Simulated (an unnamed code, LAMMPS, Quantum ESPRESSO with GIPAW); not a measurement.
# P6Al4Li2O22: predicting 31P, 7Li and 27Al parameters site by site

The model is an aluminophosphate glass of 34 atoms, P6Al4Li2O22, relaxed by DFT.

```
atom  surroundings                                                  further  mean bond (Å)  bridge angle (°)
  P1            Q3                  next 3 Al, 1 P (an anion bridges three)          1.552               144
  P2            Q3                                           next 1 Al, 2 P          1.553               134
  P3            Q4                                           next 3 Al, 1 P          1.536               141
  P4            Q3                                                next 3 Al          1.542               141
  P5            Q4                                           next 3 Al, 1 P          1.543               144
  P6            Q3                                           next 2 Al, 1 P          1.541               149
 Al7         Al[4]                  next 2 Al, 3 P (an anion bridges three)          1.770               142
 Al8         Al[4]                                                 next 4 P          1.751               133
 Al9         Al[5]  next 2 Al, 4 P (an anion bridges three) (a shared edge)          1.867               154
Al10         Al[5]  next 2 Al, 4 P (an anion bridges three) (a shared edge)          1.866               143
Li11         Li[4]                                                        -          2.013                 -
Li12         Li[5]                                                        -          2.084                 -
```

Estimate the calculated NMR parameters of the sites listed (PBEsol; shieldings by GIPAW, field gradients by a separate PAW run).

σ_iso holds no macroscopic shape term. C_Q is for 7Li and 27Al.

```
atom  σ_iso (ppm)  span (ppm)  C_Q (MHz)   η_Q
  P1        310.2       200.7          -     -
  P2        311.2       227.8          -     -
  P3        315.3       123.0          -     -
  P4        300.3       164.8          -     -
  P5        314.0       133.5          -     -
  P6        315.7       194.7          -     -
 Al7        503.2        38.8       4.50  0.76
 Al8        501.2        40.9       5.02  0.91
 Al9        529.7        93.5       9.31  0.65
Al10        531.7        41.2       6.11  0.45
Li11        80.66        12.1     -0.232  0.70
Li12        81.00         4.9      0.125  0.73
```

The mean 31P shift (read from the shieldings) falls with the number of bridging anions, by 5 ppm per bridge from Q3 to Q4, the order on which Qn assignments rest, though the sites also differ in their next neighbours, which move the shift too. Higher coordination shields Al: the mean shift (read from the shieldings) drops by 29 ppm for each further neighbour. A cell this small, quenched at 50 K/ps, samples local units but gives no reliable shares of them. Strain and the lack of motion tend to raise the couplings of tetrahedral and modifier sites above measured ones. In tests on four oxide crystals this set-up gave field gradients 4 to 9 % above those of a second PAW code at oxygen, and 6 % below at Al in corundum. The k mesh (2×2×2, shifted) is coarse and was not converged for this cell.

Wall times in the study that this comes from, which may hold more runs than are used here (PBEsol, LiAl2P3O11, 34 atoms, k-mesh 2×2×2), on shared hosts:

| program | run | cutoff | hardware | wall time |
| --- | --- | --- | --- | --- |
| unnamed code | SCF and fields at the nuclei | 420 eV | 4 threads of Arm Neoverse V1 | 14 s |

Each time is that of one step. Some steps read the files of earlier runs, which need not all be listed here.

[Logs are printed without paths, hosts, clocks, repeated set-up lines and the standing remarks that a program may print on its own settings, such as how far it seeks lower states.]

[Hosts, paths, dates, database ids (printed as entryN), source tags and the programs' standing remarks are cut or masked in the printed files.]

[Where a shifted k mesh is named, it is that of the shielding runs; field gradients and relaxations by the unnamed code can have run on the unshifted mesh.]

[This study's Quantum ESPRESSO runs used a patched development version (8.0dev).]
